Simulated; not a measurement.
Rows from a G0W0 calculation on CF/CF (chair multilayer) (G0W0 on PBEsol, plane waves, PAW; PAW set soft_1; 6×6×1 mesh, 80 empty bands, screening to 28 eV, PAW set soft_1 files), in eV. Spin-orbit coupling is left out.

```tsv
row	k	band	start	Σx	Σc at the solution	Vxc
A	Γ	v1	-7.569	-25.611	3.196	-21.044
B	Γ	c1	-4.616	-11.078	-3.316	-16.752
C	Γ	c2	-4.330	-11.554	-3.360	-17.377
```

**Question.** Give the quasiparticle energies and the shift of each level.

The quasiparticle equation reads E = start + Σx + Σc(E) − Vxc.

```tsv
row	E (eV)	shift (eV)
A	-8.941	−1.372
B	-2.257	+2.359
C	-1.867	+2.463
```

Limits: not at the basis limit; coarse mesh for a sheet.

Run time: 7.3 s on 8 threads of Arm Neoverse V1, shared host (G0W0, PBEsol, CF, 8 atoms, k-mesh 6×6×1, cutoff 420 eV, 80 empty bands, screening cutoff 28 eV, contour deformation).

[Paths, hosts, dates, memory and timing lines, banners, echoed tables and standing remarks are left out of the program output.]

[Logs are printed without paths, hosts, clocks, repeated set-up lines and the standing remarks that a program may print on its own settings, such as how far it seeks lower states.]

[Runs of the session that timed out or met a known fault of the program may be left out.]

[Cells called generated may have been cut or substituted from an entry of the Crystallography Open Database or the Materials Project.]

[Hosts, paths, dates, database ids (printed as entryN), source tags and the programs' standing remarks are cut or masked in the printed files.]
